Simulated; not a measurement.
**SnTeS monolayer, Janus: the cell at rest**

Aim: bring SnTeS monolayer, Janus to small forces and stress, as phonons need.

Calculated with an electronic-structure code; DFT LDA, scalar-relativistic, plane waves, PAW; PAW set soft_1.

### Step 1. The structure

The cell holds 3 atoms: 1 Sn, 1 S and 1 Te. Its edges and angles: a = 3.800 Å, b = 3.800 Å, c = 20.000 Å, α = 90.0°, β = 90.0°, γ = 120.0°. Vacuum lies along c.

### Step 2. A coarse first look

First a cheap look: the gap decides the mesh and the occupations, the pressure tells how far the cell has to move.

The program solves this slab on a cell height of its own, 30.0 Å, in place of the one typed.

input.yaml reads:

```yaml
crystal:
  lattice:
    - [3.8, 0.0, 0.0]
    - [-1.9, 3.2909, 0.0]
    - [0.0, 0.0, 20.0]
  atoms:
    - { symbol: Sn, position: [0.0, 0.0, 0.5] }
    - { symbol: S, position: [0.333333, 0.666667, 0.575] }
    - { symbol: Te, position: [0.666667, 0.333333, 0.42] }
  periodic: [true, true, false]
kpoints:
  mp_grid: { grid: [6, 6, 1] }
hamiltonian:
  xc: lda
  pseudopotentials: { kind: paw, paw: { folder: soft_1 }, xc_functional: pbe }
scf:
  occupations: { method: gaussian, width: 0.1 }
output:
  forces: true
  stress: true
  eigenvalues: true
```

Started as:

```console
dft run input.yaml --threads 8 --pin off --max-ram 16384MiB --backend cpu --events-out ev --progress --plain --runs-dir out
```

Numbers of over 12 decimals in the logs are rounded to 6 here.

The log of the run:

```text
[...]
--- Band table (eV; the first three rows and the last of 7) ---
  k-point 0: bands = [... 14 lower, -6.9086, -6.9086, -5.8235, -5.8235, -4.4270, -2.7797, -1.8201, -1.8201]
  k-point 1: bands = [... 14 lower, -7.4970, -7.3998, -7.1130, -5.9504, -3.8821, -2.4033, -1.1301, -1.0849]
  k-point 2: bands = [... 14 lower, -8.5263, -8.3179, -6.8712, -6.2647, -4.9912, -2.0523, -1.2771, -0.4526]
  k-point 6: bands = [... 14 lower, -9.8362, -9.7091, -7.1365, -6.8628, -4.3851, -1.5037, -0.3067, 0.0625]
[key lines of the parts left out:]
SCF converged after 8 iterations
Free energy (F): -13576.387672 eV
Fermi energy:    -5.713328 eV
P = ½ c Tr σ = 2.9169 N/m
```

Wall time 1.1 s (8 threads of Arm Neoverse V2, shared host); peak memory 0.66 GiB.

Numbers from this step:

- gap on the k-mesh: 0.2336 eV
- direct gap on mesh: 0.8263 eV
- area per atom: 4.168 Å²

The coarse mesh shows a gap of 0.23 eV.

### Step 3. Coarse relaxation

The start is far from rest, so a relaxation with loose tolerances brings it close first.

The program solves this slab on a cell height of its own, 30.0 Å, in place of the one typed.

input.yaml, as its differences from that of step 2:

```diff
@@ -21 +21,6 @@
   eigenvalues: true
+relax:
+  adjacent_minimum: "off"
+  f_tol: 0.05
+  max_steps: 80
+  cell: { stress_2d_tol: 0.02 }
```

The log of the run:

```text
[...]
Crystal: 3 atoms, lattice volume = 375.163 Å³
Basis set: ecut = 420 eV, 7313 PW (Γ)
Bands: 22, of which v1, the nominal top of the filled ones, is band 18 counted from 1 (17 counted from 0)
Symmetry: 6 space group operations
[...]
k-points: 7 of 36 (time reversal used)
[...]
F+E_penalty+E_count = -13576.70065455 eV   max|allowed force component| = 2.066e-3 eV/Å   (the final SCF, on the basis selected at the relaxed cell)
  cell:  # Å, volume = 374.3366 Å³
    - [3.795816, 0, 0]
    - [-1.897908, 3.287273, 0]
    - [0, 0, 30.0]
  atoms:
    - { symbol: Sn, position: [4.170072265614181e-18, 0, 0.337454] }
    - { symbol: S, position: [0.333333, 0.666667, 0.384305] }
    - { symbol: Te, position: [0.666667, 0.333333, 0.274908] }
[key lines of the parts left out:]
SCF converged after 8 iterations
Free energy (F): -13576.700655 eV
Fermi energy:    -5.236325 eV
P = ½ c Tr σ = -0.0021 N/m
```

Elapsed: 7.7 s, on 8 threads; peak memory 0.71 GiB; 52 s of CPU time.

Relaxation path:

```csv
step,energy less that of the first step (eV),largest force component (eV/Å),volume (Å³)
1,0.0000,2.5705,375.16
2,-0.2626,0.8403,379.02
3,-0.2995,0.3480,373.53
4,-0.3121,0.1534,374.35
5,-0.3123,0.0411,376.44
6,-0.3130,0.0099,374.60
7,-0.3130,0.0021,374.34
8*,-0.3130,0.0021,374.34
```

Relaxation steps marked * repeat the geometry before them on a plane-wave basis chosen anew for their cell, so energy and pressure can jump there.

The run keeps the 6 symmetry operations that it works with, so distortions that break them were not tested.

```csv
cell as run,before,after,change
a (Å),3.800,3.796,-0.1 %
b (Å),3.800,3.796,-0.1 %
```

The atoms that moved most (Å, along periodic axes as changes of fractional coordinates times the final cell, across vacuum about the mean position):

```csv
atom,dx,dy,dz,length
Te3,0.000,0.000,-0.153,0.153
Sn1,0.000,0.000,0.124,0.124
S2,0.000,0.000,0.029,0.029
```

Final coordinates:

```xyz
3
Lattice="3.7958 0.0000 0.0000 -1.8979 3.2873 0.0000 0.0000 0.0000 30.0000" Properties=species:S:1:pos:R:3
Sn    0.0000    0.0000   10.1236
S     0.0000    2.1915   11.5291
Te    1.8979    1.0958    8.2473
```

This step gave:

```yaml
gap_on_the_k_mesh: 0 eV
area_per_atom: 4.159 Å²
```

The relaxation ends with a largest force component of 0.0021 eV/Å.

### Step 4. Relaxation

The cell and atoms are relaxed, since residual forces and stress would shift the frequencies.

input.yaml reads:

```yaml
crystal:
  lattice:
    - [3.7958163121, 0.0, 0.0]
    - [-1.8979081561, 3.2872733544, 0.0]
    - [0.0, 0.0, 30.0]
  atoms:
    - { symbol: Sn, position: [0.0, 0.0, 0.3374536117] }
    - { symbol: S, position: [0.3333333333, 0.6666666667, 0.3843047026] }
    - { symbol: Te, position: [0.6666666667, 0.3333333333, 0.2749083524] }
  periodic: [true, true, false]
kpoints:
  mp_grid: { grid: [12, 12, 1] }
hamiltonian:
  xc: lda
  pseudopotentials: { kind: paw, paw: { folder: soft_1 }, xc_functional: pbe }
scf:
  occupations: { method: gaussian, width: 0.1 }
output:
  forces: true
  stress: true
  eigenvalues: true
  write_density: true
  write_potential: true
  elf: true
  volumetric_format: npy
relax:
  adjacent_minimum: "off"
  f_tol: 0.005
  max_steps: 80
  cell: { stress_2d_tol: 0.02 }
```

The log of the run:

```text
[...]
Crystal: 3 atoms, lattice volume = 374.337 Å³
Basis set: ecut = 420 eV, 7301 PW (Γ)
Bands: 22, of which v1, the nominal top of the filled ones, is band 18 counted from 1 (17 counted from 0)
Symmetry: 6 space group operations
[...]
k-points: 19 of 144 (time reversal used)
[...]
SCF iter   1: F=—  HF=-13577.020340 eV  |F-HF|=—  |Δ(HF+E_count)|=         —  Δρ=1.30e-2  dr2=1.24e0  ethr=3.10e-3  ⟨swp⟩=15.9  Hψ=3712  notcnv=0
[...]
SCF iter   8: F=-13576.697492 eV  HF=-13576.697492 eV  |F-HF|=2.05e-8  |Δ(HF+E_count)|=   1.66e-7  Δρ=2.04e-6  dr2=3.24e-8  ethr=2.78e-10  ⟨swp⟩=20.9  Hψ=4724  notcnv=0
SCF 1 converged in 8 iterations: F = -13576.697492 eV  dr2 = 3.24e-8
[...]
relax step   1: F+E_penalty+E_count = -13576.69749215 eV  Δ(F+E_penalty+E_count) = +0.000e0 eV  max|allowed force component| = 3.484e-2 eV/Å  Δτ_max = 0.0000 Å  P = -0.043 N/m  Ω = 374.337 Å³  fix = [c, alpha, beta]  reactions: c -0.000 N/m  (8 SCF iters, dr2 threshold 1.00e-7 eV, accepted)
Crystal: 3 atoms, lattice volume = 373.387 Å³
[...]
SCF iter   5: F=-13576.697694 eV  HF=-13576.697694 eV  |F-HF|=1.78e-9  |Δ(HF+E_count)|=   2.42e-8  Δρ=1.59e-6  dr2=1.32e-8  ethr=2.11e-10  ⟨swp⟩=20.2  Hψ=4648  notcnv=0
SCF 2 converged in 5 iterations: F = -13576.697694 eV  dr2 = 1.32e-8
relax step   2: F+E_penalty+E_count = -13576.69769369 eV  Δ(F+E_penalty+E_count) = -2.015e-4 eV  max|allowed force component| = 3.675e-2 eV/Å  Δτ_max = 0.0100 Å  P = -0.072 N/m  Ω = 373.387 Å³  energy of the carried Pulay correction = +4.055e-5 eV  fix = [c, alpha, beta]  reactions: c -0.000 N/m  (5 SCF iters, dr2 threshold 7.59e-8 eV, accepted)
Crystal: 3 atoms, lattice volume = 373.384 Å³
[...]
SCF iter   5: F=-13576.697778 eV  HF=-13576.697778 eV  |F-HF|=1.70e-9  |Δ(HF+E_count)|=   8.30e-9  Δρ=6.34e-7  dr2=3.10e-9  ethr=2.34e-10  ⟨swp⟩=19.1  Hψ=4356  notcnv=0
SCF 3 converged in 5 iterations: F = -13576.697778 eV  dr2 = 3.10e-9
relax step   3: F+E_penalty+E_count = -13576.69777768 eV  Δ(F+E_penalty+E_count) = -8.398e-5 eV  max|allowed force component| = 8.729e-3 eV/Å  Δτ_max = 0.0026 Å  P = -0.031 N/m  Ω = 373.384 Å³  energy of the carried Pulay correction = +4.068e-5 eV  fix = [c, alpha, beta]  reactions: c -0.000 N/m  (5 SCF iters, dr2 threshold 8.44e-8 eV, accepted)
[...]
relax step   4: F+E_penalty+E_count = -13576.69779527 eV  Δ(F+E_penalty+E_count) = -1.759e-5 eV  max|allowed force component| = 1.103e-3 eV/Å  Δτ_max = 0.0004 Å  P = -0.006 N/m  Ω = 373.204 Å³  energy of the carried Pulay correction = +4.836e-5 eV  fix = [c, alpha, beta]  reactions: c -0.000 N/m  (4 SCF iters, dr2 threshold 4.76e-9 eV, accepted)
[...]
SCF iter   7: F=-13576.697744 eV  HF=-13576.697744 eV  |F-HF|=3.64e-12  |Δ(HF+E_count)|=  2.73e-11  Δρ=2.07e-8  dr2=1.56e-12  ethr=1.00e-12  ⟨swp⟩=14.5  Hψ=3143  notcnv=0
SCF 5 converged in 7 iterations: F = -13576.697744 eV  dr2 = 1.56e-12
relax step   5: F+E_penalty+E_count = -13576.69774377 eV  Δ(F+E_penalty+E_count) = +5.149e-5 eV  max|allowed force component| = 1.074e-3 eV/Å  Δτ_max = 0.0000 Å  P = -0.006 N/m  Ω = 373.204 Å³  fix = [c, alpha, beta]  reactions: c -0.000 N/m  stress off target by 5.83e-3 N/m on what of the cell is left free  SCF on the basis re-selected at this cell (its energy is not comparable with the rows above)  (7 SCF iters)
[...]
WARN: The output density's exchange-correlation potential varies sharply where the density is thin. Do not read a vacuum level from v_tot or v_xc, or from such a field of the output density. On a cell that repeats whose density bears no net charge and no dipole along the vacuum's axis use v_es (v_loc + v_h of the components); under efield.dipole_correction with no amplitude use v_es + v_field, which holds any externa [...]
SCF converged after 7 iterations
Free energy (F): -13576.697744 eV
[...]
Internal energy: -13576.689780 eV  (E = F + TS)
E sigma→0 (E₀):  -13576.693762 eV
Entropy (-TS):   -0.007964 eV (-2.655 meV/atom)
Fermi energy:    -5.280957 eV
[...]
--- Forces (eV/Å), atoms counted from 1 ---
  atom   1  Sn    -0.00000000     0.00000000     0.00113649
  atom   2  S      0.00000000     0.00000000    -0.00029537
  atom   3  Te     0.00000000     0.00000000    -0.00065511
  max |Σ_I F_I| component: 1.86e-4 eV/Å
--- 2D stress c σ (N/m, compression-positive) ---
       -0.005825      -0.000000       0.000000
       -0.000000      -0.005825      -0.000000
        0.000000      -0.000000      -0.000000
  P = ½ c Tr σ = -0.0058 N/m
--- Band table (eV; the first three rows and the last of 19) ---
  k-point 0: bands = [... 14 lower, -7.2258, -7.2258, -4.9492, -4.9492, -4.7734, -2.2794, -1.5960, -1.5960]
  k-point 1: bands = [... 14 lower, -7.4552, -7.3374, -5.6403, -5.0468, -4.3783, -2.0616 (-2.0616°), -1.6130, -1.4265]
  k-point 2: bands = [... 14 lower, -7.6172, -7.3756, -6.7581, -5.2822, -4.0514, -2.3239, -1.0499, -1.0235]
  k-point 18: bands = [... 14 lower, -9.5873, -9.5263, -7.3032, -6.7885, -4.7237, -1.5534, -0.9716, -0.2272]
  ° read free of the cell's end (the report's vacuum.weakly_bound_levels)
--- Relaxed structure (4 steps of the walk, 4 accepted, 1 SCFs on fresh bases) ---
[...]
cell:  # Å, volume = 373.2043 Å³
    - [3.790071, 2.8823893248980507e-11, 0]
    - [-1.895036, 3.282298, 0]
    - [0, 0, 30.0]
  atoms:
    - { symbol: Sn, position: [0, 0, 0.337555] }
    - { symbol: S, position: [0.333333, 0.666667, 0.384464] }
    - { symbol: Te, position: [0.666667, 0.333333, 0.274648] }
```

It took 12 s on 8 threads; peak memory 0.87 GiB.

Step by step:

```csv
step,energy less that of the first step (eV),largest force component (eV/Å),volume (Å³)
1,0.0000,0.0348,374.34
2,-0.0002,0.0367,373.39
3,-0.0003,0.0087,373.38
4,-0.0003,0.0011,373.20
5*,-0.0003,0.0011,373.20
```

Relaxation steps marked * repeat the geometry before them on a plane-wave basis chosen anew for their cell, so energy and pressure can jump there.

The run keeps the 6 symmetry operations that it works with, so distortions that break them were not tested.

```csv
cell as run,before,after,change
a (Å),3.796,3.790,-0.2 %
b (Å),3.796,3.790,-0.2 %
```

The relaxed structure:

```xyz
3
Lattice="3.7901 0.0000 0.0000 -1.8950 3.2823 0.0000 0.0000 0.0000 30.0000" Properties=species:S:1:pos:R:3
Sn    0.0000    0.0000   10.1266
S     0.0000    2.1882   11.5339
Te    1.8950    1.0941    8.2394
```

Numbers from this step:

- area per atom: 4.147 Å²

ELF in the ac plane at fractional y = 0.333, with atoms of Te within 0.2 Å of it. It is the smooth field of the valence electrons, not physical close to the nuclei.

Values, 24 rows by 14 columns, each cell a mean:
```
0.00 0.00 0.00 0.00 0.00 0.00 0.00 0.00 0.00 0.00 0.00 0.00 0.00 0.00
0.00 0.00 0.00 0.00 0.00 0.00 0.00 0.00 0.00 0.00 0.00 0.00 0.00 0.00
0.00 0.00 0.00 0.00 0.00 0.00 0.00 0.00 0.00 0.00 0.00 0.00 0.00 0.00
0.00 0.00 0.00 0.00 0.00 0.00 0.00 0.00 0.00 0.00 0.00 0.00 0.00 0.00
0.00 0.00 0.00 0.00 0.00 0.00 0.00 0.00 0.00 0.00 0.00 0.00 0.00 0.00
0.00 0.00 0.00 0.00 0.00 0.00 0.00 0.00 0.00 0.00 0.00 0.00 0.00 0.00
0.00 0.00 0.00 0.00 0.00 0.00 0.00 0.00 0.00 0.00 0.00 0.00 0.00 0.00
0.00 0.00 0.00 0.00 0.00 0.00 0.00 0.00 0.00 0.00 0.00 0.00 0.00 0.00
0.00 0.00 0.00 0.00 0.00 0.00 0.00 0.00 0.00 0.00 0.00 0.00 0.00 0.00
0.00 0.00 0.00 0.00 0.00 0.00 0.00 0.00 0.00 0.00 0.00 0.00 0.00 0.00
0.00 0.00 0.00 0.00 0.00 0.00 0.00 0.00 0.00 0.00 0.00 0.00 0.00 0.00
0.00 0.00 0.00 0.00 0.00 0.00 0.00 0.00 0.00 0.00 0.00 0.00 0.00 0.00
0.01 0.01 0.02 0.02 0.01 0.01 0.00 0.00 0.00 0.00 0.00 0.00 0.00 0.00
0.23 0.32 0.36 0.34 0.27 0.17 0.08 0.03 0.01 0.01 0.01 0.02 0.05 0.11
0.60 0.70 0.74 0.72 0.64 0.47 0.26 0.11 0.04 0.02 0.02 0.06 0.18 0.37
0.35 0.39 0.41 0.40 0.37 0.30 0.20 0.12 0.08 0.07 0.08 0.10 0.16 0.25
0.41 0.31 0.25 0.28 0.37 0.47 0.50 0.47 0.42 0.39 0.40 0.45 0.50 0.50
0.57 0.33 0.15 0.24 0.49 0.60 0.52 0.36 0.18 0.13 0.15 0.28 0.46 0.58
0.32 0.13 0.05 0.08 0.24 0.46 0.61 0.67 0.68 0.68 0.68 0.67 0.64 0.55
0.02 0.01 0.00 0.01 0.01 0.04 0.09 0.13 0.16 0.17 0.17 0.14 0.10 0.06
0.00 0.00 0.00 0.00 0.00 0.00 0.00 0.00 0.00 0.00 0.00 0.00 0.00 0.00
0.00 0.00 0.00 0.00 0.00 0.00 0.00 0.00 0.00 0.00 0.00 0.00 0.00 0.00
0.00 0.00 0.00 0.00 0.00 0.00 0.00 0.00 0.00 0.00 0.00 0.00 0.00 0.00
0.00 0.00 0.00 0.00 0.00 0.00 0.00 0.00 0.00 0.00 0.00 0.00 0.00 0.00
```
Columns run along a (3.8 Å), rows up along c (30.0 Å). Atoms in or near the plane, at fractional coordinates: Te at (0.67, 0.27).

Valence density in the ac plane at fractional y = 0.333, with atoms of Te within 0.2 Å of it. It is the smooth field of the valence electrons, not physical close to the nuclei.

Ten steps, logarithmic in the rise over the least value, from '_' (0 e/Å³) to '@' (10 e/Å³), each cell a mean:
```
____________________________
____________________________
____________________________
____________________________
____________________________
____________________________
____________________________
____________________________
____________________________
____________________________
____________________________
____________________________
____________________________
____________________________
::::--::::....__________....
::------::::......____....::
::::::::::::--==++++++==--::
::......::--==**@@@@@@##++--
____________..::::::::::....
____________________________
____________________________
____________________________
____________________________
____________________________
```
Columns run along a (3.8 Å), rows up along c (30.0 Å). Atoms in or near the plane, at fractional coordinates: Te at (0.67, 0.27).

Electrostatic potential energy in the ac plane at fractional y = 0.333, with atoms of Te within 0.2 Å of it. With pseudopotentials it is smooth inside the atoms' cores, unlike the true potential.

Ten even steps from '_' (-14 eV) to '@' (0 eV), each cell a mean:
```
@@@@@@@@@@@@@@@@@@@@@@@@@@@@
@@@@@@@@@@@@@@@@@@@@@@@@@@@@
@@@@@@@@@@@@@@@@@@@@@@@@@@@@
@@@@@@@@@@@@@@@@@@@@@@@@@@@@
@@@@@@@@@@@@@@@@@@@@@@@@@@@@
@@@@@@@@@@@@@@@@@@@@@@@@@@@@
@@@@@@@@@@@@@@@@@@@@@@@@@@@@
@@@@@@@@@@@@@@@@@@@@@@@@@@@@
@@@@@@@@@@@@@@@@@@@@@@@@@@@@
@@@@@@@@@@@@@@@@@@@@@@@@@@@@
@@@@@@@@@@@@@@@@@@@@@@@@@@@@
@@@@@@@@@@@@@@@@@@@@@@@@@@@@
@@@@@@@@@@@@@@@@@@@@@@@@@@@@
@@@@@@@@@@@@@@@@@@@@@@@@@@@@
##**++++**##%%%%@@@@@@@@%%%%
==::..::--++**##%%%%%%####**
++++==++++++--::::::::::--==
++##%%%%**--____--++++____..
%%@@@@@@@@%%##**++++++**##%%
@@@@@@@@@@@@@@@@@@@@@@@@@@@@
@@@@@@@@@@@@@@@@@@@@@@@@@@@@
@@@@@@@@@@@@@@@@@@@@@@@@@@@@
@@@@@@@@@@@@@@@@@@@@@@@@@@@@
@@@@@@@@@@@@@@@@@@@@@@@@@@@@
```
Columns run along a (3.8 Å; values clipped at the 3rd and 97th percentile), rows up along c (30.0 Å). Atoms in or near the plane, at fractional coordinates: Te at (0.67, 0.27).

(Part 1 of 2 ends here.)

[Logs are printed without paths, hosts, clocks, repeated set-up lines and the standing remarks that a program may print on its own settings, such as how far it seeks lower states.]

[Hosts, paths, dates, database ids (printed as entryN), source tags and the programs' standing remarks are cut or masked in the printed files.]
